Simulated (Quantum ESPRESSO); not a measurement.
```
Rh(100): thickness series by an ASE script
1.0
     2.68701    0.00000    0.00000
     0.00000    2.68701    0.00000
     0.00000    0.00000   28.30000
Rh
8
Direct
  0.50000 0.50000 0.26502
  0.00000 0.00000 0.33216
  0.50000 0.50000 0.39929
  0.00000 0.00000 0.46643
  0.50000 0.50000 0.53357
  0.00000 0.00000 0.60071
  0.50000 0.50000 0.66784
  0.00000 0.00000 0.73498
# method: plane-wave DFT, PBE, GBRV ultrasoft pseudopotentials (and 1 further level or step)
# program: Quantum ESPRESSO 7.5
# settings of one run: cutoff 40 Ry, smearing, Marzari-Vanderbilt smearing, smearing width 0.02 Ry, SCF threshold 1.00e-7, metal on, maxstep 100, builder fcc100, a 3.8, (3, 4, 5, 6, 7, 8) layers, vacuum 7.5, k 12, k2 12, gbrv-pbe-1.5 potentials, 12×12×1 k-mesh, assume isolated esm, esm bc bc1
# cost: 2 runs, 21 min in all on 4 MPI ranks of Arm Neoverse V2, shared host (the runs of this entry)
# notes: The slabs are cut from the bulk at the tabulated lattice constant and not relaxed; the surface energy comes from a straight line through the energies of all but the thinnest slab.
# work function of the thickest slab, PBE, GBRV ultrasoft: 5.06 eV
# unrelaxed surface energy, PBE, GBRV ultrasoft: 2.48 J/m²
# work function of the thickest slab, PBEsol, GBRV ultrasoft: 5.19 eV
# unrelaxed surface energy, PBEsol, GBRV ultrasoft: 3.00 J/m²
```

[Logs are printed without paths, hosts, clocks, repeated set-up lines and the standing remarks that a program may print on its own settings, such as how far it seeks lower states.]

[Hosts, paths, dates, database ids (printed as entryN), source tags and the programs' standing remarks are cut or masked in the printed files.]

[Maps of the electrostatic potential energy from the unnamed code leave out the sawtooth potential of an applied field or a dipole correction, so their vacuum need not be flat; planar profiles and work functions include it.]
